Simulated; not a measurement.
# Vibrations at H_i in MgS (F-43m)

Which modes are local to H_i in MgS (F-43m), and how do they shift with mass?

Method: plane-wave PAW DFT, LDA; finite-displacement force constants among the atoms nearest to a defect, the others at rest.

## 1. The structure

The cell holds 55 atoms: 27 Mg, 27 S and 1 H. Cell: a = 11.864 Å, b = 11.864 Å, c = 11.864 Å, α = 60.0°, β = 60.0°, γ = 60.0°. It derives from MgS (space group F-43m). Nearest the centre at fractional (0.250, 0.250, 0.917): H55 at 2.25 Å, Mg7 at 2.43 Å, Mg25 at 2.48 Å, Mg19 at 2.48 Å, Mg29 at 2.49 Å, S24 at 2.58 Å, S2 at 2.78 Å, S12 at 2.78 Å. The cell carries charge +1.

The cell's shortest repeat is 11.9 Å.

## 2. Vibrational modes, charge +1

Forces under small displacements give the force constants. A mode that lives on the defect needs only the atoms around it, at up to six displacements each.

The 5 atoms nearest to the defect's light atom are displaced in turn, the others stay at rest.

Contents of phon.qp1/input.yaml:

```yaml
crystal:
  lattice:
    - [0.0, 8.3894084, 8.3894084]
    - [8.3894084, 0.0, 8.3894084]
    - [8.3894084, 8.3894084, 0.0]
  atoms:
    - { symbol: Mg, position: [-0.0007855125, -0.00018901281, 0.00342801661] }
    - { symbol: S, position: [0.08276923386, 0.08615167307, 0.08446242108] }
    - { symbol: Mg, position: [-3.771609e-05, 0.00288547621, 0.33384256416] }
    - { symbol: S, position: [0.08103717166, 0.08566994904, 0.41963115531] }
    - { symbol: Mg, position: [-4.76752e-06, 0.00285625626, 0.66927107815] }
    - { symbol: S, position: [0.08299423788, 0.08604978388, 0.75249943386] }
    - { symbol: Mg, position: [-0.00087976853, 0.33704947987, 0.00355406264] }
    - { symbol: S, position: [0.08376472877, 0.41894016096, 0.08535894062] }
    - { symbol: Mg, position: [5.767583e-05, 0.33613076909, 0.33492627372] }
    - { symbol: S, position: [0.08384098219, 0.41891129122, 0.41794470579] }
    - { symbol: Mg, position: [-0.00076268199, 0.33695639464, 0.66627230669] }
    - { symbol: S, position: [0.08269989467, 0.41801281214, 0.75266332163] }
    - { symbol: Mg, position: [5.772133e-05, 0.66851190697, 0.00254828691] }
    - { symbol: S, position: [0.08385012301, 0.75149925597, 0.08534601007] }
    - { symbol: Mg, position: [0.00011140227, 0.66848019621, 0.33492290076] }
    - { symbol: S, position: [0.08104289986, 0.7532451261, 0.41969369004] }
    - { symbol: Mg, position: [-2.998086e-05, 0.66739912225, 0.66933862935] }
    - { symbol: S, position: [0.0810591383, 0.75320990565, 0.752083411] }
    - { symbol: Mg, position: [0.33005590795, -0.00560633773, 0.0210887774] }
    - { symbol: S, position: [0.41779242979, 0.08647458835, 0.08627673148] }
    - { symbol: Mg, position: [0.33139986264, 0.00231524828, 0.33613293803] }
    - { symbol: S, position: [0.41788693087, 0.08644790643, 0.41535616142] }
    - { symbol: Mg, position: [0.33027783401, -0.00583121076, 0.66034353058] }
    - { symbol: S, position: [0.38220206199, 0.09695353513, 0.76336957608] }
    - { symbol: Mg, position: [0.33267599328, 0.33664476449, 0.00293921725] }
    - { symbol: S, position: [0.41752455021, 0.41867725453, 0.08493069093] }
    - { symbol: Mg, position: [0.33274599415, 0.33662808995, 0.33380621934] }
    - { symbol: S, position: [0.41769574559, 0.41998351841, 0.41567817886] }
    - { symbol: Mg, position: [0.32988345715, 0.35479685812, 0.66071483584] }
    - { symbol: S, position: [0.4177444166, 0.41992353173, 0.7527552962] }
    - { symbol: Mg, position: [0.33276252439, 0.66754998169, 0.00290439222] }
    - { symbol: S, position: [0.41772166559, 0.74933960701, 0.08632829662] }
    - { symbol: Mg, position: [0.33140359438, 0.66986285071, 0.33619376725] }
    - { symbol: S, position: [0.415227182, 0.75273955094, 0.41906984635] }
    - { symbol: Mg, position: [0.33142774537, 0.669801384, 0.6686493479] }
    - { symbol: S, position: [0.41786879301, 0.74914824914, 0.75271719084] }
    - { symbol: Mg, position: [0.66713340479, 0.00011789294, 0.00529160315] }
    - { symbol: S, position: [0.75071143612, 0.08591124517, 0.0845664503] }
    - { symbol: Mg, position: [0.6672171484, 8.645882e-05, 0.33321092488] }
    - { symbol: S, position: [0.74797972126, 0.08791357444, 0.41573205739] }
    - { symbol: Mg, position: [0.70829179157, -0.01185595653, 0.65461364172] }
    - { symbol: S, position: [0.74796685998, 0.08779191074, 0.75417582711] }
    - { symbol: Mg, position: [0.66669915914, 0.33552839966, 0.00185970894] }
    - { symbol: S, position: [0.75060140363, 0.4183203807, 0.08477469781] }
    - { symbol: Mg, position: [0.66703701503, 0.33904250587, 0.33341320597] }
    - { symbol: S, position: [0.75031779288, 0.41948150824, 0.41808780959] }
    - { symbol: Mg, position: [0.66709562646, 0.33891183909, 0.6664762197] }
    - { symbol: S, position: [0.75070161542, 0.41817481201, 0.75225308121] }
    - { symbol: Mg, position: [0.66705665329, 0.66696875281, 0.00545832425] }
    - { symbol: S, position: [0.75031813801, 0.75172976617, 0.08583221105] }
    - { symbol: Mg, position: [0.66555418178, 0.66923564007, 0.33559206391] }
    - { symbol: S, position: [0.75037247117, 0.75168690154, 0.41806916187] }
    - { symbol: Mg, position: [0.66721223877, 0.66682857949, 0.66646850517] }
    - { symbol: S, position: [0.74801536644, 0.74926775855, 0.75433715335] }
    - { symbol: H, position: [0.24053340611, 0.14376798356, 0.81030154903] }
  host:
    repeats: [3, 3, 3]
    atoms:
      - { symbol: Mg, position: [0.0, 0.0, 0.0] }
      - { symbol: S, position: [0.25, 0.25, 0.25] }
total_charge: 1
basis:
  ecutwfc: 420
  xc_grid: 2
hamiltonian:
  xc: lda
kpoints:
  mp_grid: { grid: [1, 1, 1] }
scf:
  occupations: { method: fermi_dirac, width: 0.01 }
  max_iter: 60
output: {}
checkpoint:
  read: "../qp1.relax_smeared.run"
  write: "../phon.qp1.run"
  compress: false
  write_wavefunctions: false
  write_every: 100000
phonons:
  supercell: [1, 1, 1]
  displaced_sites: [18, 22, 23, 28, 54]
```

Launch:

```bash
$ dft run input.yaml --threads 4 --pin off --max-ram 7536MiB --backend cpu --events-out ev --progress --plain --runs-dir out
```

Numbers of over 12 decimals in the logs are rounded to 6 here.

What it wrote:

```text
[... repeated set-up lines and file paths are left out, and long positions are rounded to six places ...]
Engine: dft, x86_64-unknown-linux-gnu
Pseudopotentials: kind: paw
Pseudopotential: Mg, paw, valence charge 10, recommended cutoff 420 eV (normal), Mg.paw
Pseudopotential: S, paw, valence charge 6, recommended cutoff 420 eV (normal), S.paw
Pseudopotential: H, paw, valence charge 1, recommended cutoff 420 eV (normal), H.paw
Functional definition: SPW92
  exchange = slater_x
  correlation = pw_c
Crystal: 55 atoms, lattice volume = 1180.930 Å³
Basis set: ecut = 420 eV, 23049 PW (Γ), exchange–correlation on 160×160×160 points (8 copies of the dense FFT grid, shifted against one another)
Bands: 271, of which v1, the nominal top of the filled ones, is band 216 counted from 1 (215 counted from 0)
Symmetry: 1 space group operations
k-points: 1
Non-local potential: Mg, projectors of the file, l = 0: 3, l = 1: 2, l = 2: 1
Non-local potential: S, projectors of the file, l = 0: 2, l = 1: 2, l = 2: 2
Non-local potential: H, projectors of the file, l = 0: 2, l = 1: 1
PAW form: soft (Blöchl's): semilocal exchange-correlation on the pseudo side does not see the compensation charge
PAW frozen core: Mg, regenerated for the run's functional, and the local potential with it (the file was generated under x = pbe(κ = 0.804, μ = 0.219515), c = pbe(β = 0.066725))
PAW frozen core: S, regenerated for the run's functional, and the local potential with it (the file was generated under x = pbe(κ = 0.804, μ = 0.219515), c = pbe(β = 0.066725))
PAW one-centre angular grid: Mg, 110 points (default); XC on 64 Gauss nodes
PAW one-centre angular grid: S, 110 points (default); XC on 64 Gauss nodes
PAW one-centre angular grid: H, 110 points (default); XC on 64 Gauss nodes
Initial density: read from a saved state, or passed on in memory by an earlier SCF of this step, an earlier step, the calling program or the single point that the run made first
Initial wavefunctions: those read from a saved state, or passed on in memory by an earlier step or the calling program
Functional: x = slater, c = lda
iter 1 solved again at ethr=1.10e-11 eV; its pass at ethr=3.10e-3 eV (dr2=4.74e-8 eV) is discarded
SCF iter   1: F=—  HF=-74914.842951 eV  |F-HF|=—  |Δ(HF+E_count)|=         —  Δρ=1.52e-6  dr2=4.73e-8  ethr=1.10e-11  ⟨swp⟩=2.0  Hψ=754  notcnv=0
preconditioner: auto → Resta (q_TF=auto, 2.307 Å⁻¹)  ε∞=3.7  [insulator: Δε(μ)=3.198 eV  Ē_g=9.744 eV  σ=0.010 eV  W_gap=1.00  n_scr=258 (ndim 8)  ℏωp=15.9 eV  f_vac=0.018  D(μ)=0.00/eV (n_scr^D=0)  ε∞_Penn≈3.7]
SCF iter   2: F=—  HF=-74914.842951 eV  |F-HF|=—  |Δ(HF+E_count)|=   2.59e-9  Δρ=8.67e-7  dr2=1.74e-8  ethr=1.10e-11  ⟨swp⟩=2.0  Hψ=363  notcnv=0
SCF iter   3: F=—  HF=-74914.842951 eV  |F-HF|=—  |Δ(HF+E_count)|=  6.84e-10  Δρ=2.33e-7  dr2=1.55e-9  ethr=4.03e-12  ⟨swp⟩=2.0  Hψ=363  notcnv=0
SCF iter   4: F=-74914.842951 eV  HF=-74914.842951 eV  |F-HF|=4.37e-11  |Δ(HF+E_count)|=    0.00e0  Δρ=5.05e-8  dr2=3.60e-11  ethr=1.00e-12  ⟨swp⟩=4.0  Hψ=1075  notcnv=0
SCF 1 converged in 4 iterations: F = -74914.842951 eV  dr2 = 3.60e-11
[...]
SCF 2 converged in 7 iterations: F = -74914.842918 eV  dr2 = 1.31e-12
[...]
SCF 3 converged in 4 iterations: F = -74914.842940 eV  dr2 = 8.14e-13
[...]
SCF 4 converged in 7 iterations: F = -74914.842942 eV  dr2 = 1.26e-12
[...]
SCF 5 converged in 4 iterations: F = -74914.842915 eV  dr2 = 6.20e-13
[...]
SCF 6 converged in 7 iterations: F = -74914.842940 eV  dr2 = 1.26e-12
[...]
SCF 7 converged in 4 iterations: F = -74914.842916 eV  dr2 = 7.04e-13
[...]
SCF 8 converged in 7 iterations: F = -74914.842925 eV  dr2 = 1.95e-12
[...]
SCF 9 converged in 4 iterations: F = -74914.842932 eV  dr2 = 8.44e-13
[...]
SCF 10 converged in 7 iterations: F = -74914.842934 eV  dr2 = 1.95e-12
[...]
SCF 11 converged in 4 iterations: F = -74914.842923 eV  dr2 = 8.49e-13
[...]
SCF 12 converged in 7 iterations: F = -74914.842929 eV  dr2 = 1.87e-12
[...]
SCF 13 converged in 4 iterations: F = -74914.842924 eV  dr2 = 7.66e-13
[...]
SCF 14 converged in 7 iterations: F = -74914.842931 eV  dr2 = 1.88e-12
[...]
SCF 27 converged in 4 iterations: F = -74914.842901 eV  dr2 = 7.55e-13
[...]
SCF 28 converged in 7 iterations: F = -74914.842904 eV  dr2 = 2.65e-12
[...]
SCF 29 converged in 4 iterations: F = -74914.842931 eV  dr2 = 6.66e-13
[...]
SCF 30 converged in 7 iterations: F = -74914.842917 eV  dr2 = 2.64e-12
[...]
SCF 31 converged in 4 iterations: F = -74914.842918 eV  dr2 = 8.11e-13
SCF converged after 4 iterations
Free energy (F): -74914.842951 eV
Harris-Foulkes:  -74914.842951 eV  (|F-HF|=4.37e-11)
Internal energy: -74914.842951 eV  (E = F + TS)
E sigma→0 (E₀):  -74914.842951 eV
Fermi energy:    4.929548 eV
--- Per-component energies (eV) ---
  E_band       = -9886.103298
  E_kinetic    = 5020.225615
  E_local      = -50512.676388  (includes V_loc(G=0)·N_el)
  E_nonlocal   = 3386.754470
  E_hartree    = 18278.649727
  E_xc         = -3409.903390
  E_vxc        = -3423.297496  (∫ρ·V_xc dr)
  E_paw        = -22680.498051  (= ΣΔE_a)
  E_vpaw       = -914.407806  (= ΣTr[D̂ρ^β])
  E_aug_tail   = -0.001009  (compensation charges beyond the density's cutoff)
  E_ewald      = -25005.593200
  E_core_change = 8.199276  (= ΣΔE_core)
  E_smearing   = -0.000000  (= −TS)
  E_closure    = 0.000000  (closes the sum)
  E_deformation_potential = 10.892741  (in the stress; not in F)
  Σ components = -74914.842951   (vs F -74914.842951, Δ=0.00e0)
--- Forces (eV/Å), atoms counted from 1 ---
  atom   1  Mg     0.00094825     0.00144971     0.00177033
  atom   2  S     -0.00251576    -0.00232540     0.00279261
  [... 4 atoms left out ...]
  atom   7  Mg    -0.00034510     0.00074116     0.00019484
  atom   8  S      0.00089292     0.00070236     0.00080428
  [... 3 atoms left out ...]
  atom  12  S     -0.00140085     0.00001924    -0.00322784
  [... 6 atoms left out ...]
  atom  19  Mg     0.00103846    -0.00046395    -0.00446104
  atom  20  S     -0.00025238     0.00066228     0.00097901
  [... 3 atoms left out ...]
  atom  24  S      0.00701019    -0.00539191    -0.00020413
  atom  25  Mg    -0.00017999    -0.00072518     0.00001365
  [... 3 atoms left out ...]
  atom  29  Mg    -0.00137014     0.00212983     0.00090084
  [... 25 atoms left out ...]
  atom  55  H     -0.00444509     0.00538631     0.00480462
  max |Σ_I F_I| component: 1.02e-6 eV/Å
--- Band table (eV) ---
  k-point 0: bands = ["-70.3795", "-69.9304", "-69.9276", "-69.9272", [... 263 left out ...] "11.0338", "11.0671", "11.0674", "11.0757"]
--- Phonons: 30 displaced members + reference (amplitude 0.0025 Å, Σ member SCF iterations 165) ---
  symmetry images taken by strict's conditions (phonons.symmetry_images: auto; settled by no image being taken that strict refuses)
  force constants formed among 5 of 55 sites (Mg 18, Mg 22, S 23, Mg 28, H 54); the other 50 at rest. The modes move the named sites alone.
  the frequencies, the zero-point energy and the sums are of the block with the acoustic sum rule laid on its rows. Row sums over every site: 1.1e-4 eV/Å² at the most
  transpose residual: 4.9e-5 eV/Å²
  largest component of a force at the reference: 7.0e-3 eV/Å on a named site, 3.8e-3 eV/Å on a site at rest
  frequencies among the named sites at Γ of the cell (cm⁻¹): 127.34 133.43 133.51 236.12 238.69 266.78 268.40 268.75 306.01 315.25 318.90 318.96 368.43 369.30 2427.30
  unstable modes among the named sites: 0
  frequencies as built, with no sum rule (cm⁻¹): 127.34 133.42 133.51 236.12 238.68 266.78 268.40 268.75 306.01 315.25 318.90 318.96 368.43 369.30 2427.30
  zero-point energy: 0.377976 eV/cell   skipped modes (ω ≤ 0): 0
  not written: the harmonic force-constant file, the file of eigenvectors (these modes' are written with the force constants), the density of states and the dispersion, which are of every site
```

Elapsed: 100 s, on 4 threads of Intel Xeon Platinum 8375C at 2.90GHz (Ice Lake), shared host; peak memory 1.4 GiB.

Frequencies (cm⁻¹): 127, 133, 134, 236, 239, 267, 268, 269, 306, 315, 319, 319, 368, 369, 2427.

The highest modes, neighbours within 0.3 cm⁻¹ together, with the atoms that hold the largest share of the mass-weighted motion:

```csv
mode (cm⁻¹),modes,mostly on,share
2427,1,H55,0.97
369,1,H55,0.53
368,1,H55,0.52
319,2,3 Mg atoms,0.98
315,1,3 Mg atoms,1.00
306,1,3 Mg atoms,1.00
269,1,3 Mg atoms,0.63
268,1,2 Mg atoms,0.62
267,1,3 Mg atoms,0.98
239,1,H55 and 2 Mg,0.93
236,1,H55 and 3 Mg,0.94
```

Displacements in the mode at 2427 cm⁻¹, the longest set to 1:

```csv
atom,x,y,z
H55,0.57,-0.58,-0.58
S24,-0.02,0.02,0.02
```

The same force constants with one atom's mass changed (harmonic; one of equivalent atoms and modes; a selection: the three modes with most weight on each atom were tried, and rows pass where the shift fits the atom's share). 0.113 u is the muon, whose zero-point motion makes the harmonic value poor.

```csv
atom,mass (u),new mass (u),mode (cm⁻¹),with the new mass (cm⁻¹),old over new
H55,1.008,0.113,2427,7142,0.340
H55,1.008,2.014,2427,1742,1.393
H55,1.008,3.016,2427,1444,1.681
Mg23,24.305,25.983,319,314,1.015
Mg23,24.305,25.983,315,312,1.012
S24,32.060,33.968,134,131,1.016
S24,32.060,33.968,127,124,1.027
```

## 3. What came out

| Property | Result |
| --- | --- |
| atoms displaced | 5 |
| highest modes | 2427, 369, 368, 319 (2 modes) cm⁻¹ |
| highest mode lies on | H55, share 0.97 |

What this shows: The highest mode among the displaced atoms lies at 2427 cm⁻¹, with a share of 0.97 on H55. More than 3 % above the host's highest zone-centre mode (432 cm⁻¹, from a linear-response run of the host's unit cell, which may be at another functional or a lower cutoff, so it is good to some per cent) lie 2427 cm⁻¹ (H55). A mode above the host's spectrum can't spread into the crystal, and holding atoms can only lower the highest mode, so that one is local unless the host has higher modes off the zone centre. In the relaxed cell the nearest neighbours of H55 are S24 at 1.37 Å, Mg23 at 2.61 Å and Mg19 at 2.62 Å. Deuterium moves the 2427 cm⁻¹ mode to 1742 cm⁻¹, a ratio of 1.393 against √2 = 1.414 for a hydrogen on a fixed wall. These values are harmonic: anharmonicity lowers a free stretch of hydrogen by some per cent, and for hydrogen in a short hydrogen bond or a bridge it is much larger. Limits: harmonic modes at zero temperature, the far atoms held, one cell of 55 atoms sampled at the zone centre, and LDA's own bond lengths, which move frequencies by a few per cent.

[Logs are printed without paths, hosts, clocks, repeated set-up lines and the standing remarks that a program may print on its own settings, such as how far it seeks lower states.]

[Hosts, paths, dates, database ids (printed as entryN), source tags and the programs' standing remarks are cut or masked in the printed files.]

[For some hosts the program warned that the k-mesh of the response run may be too coarse for force constants and the static dielectric constant; such warnings are not shown here.]
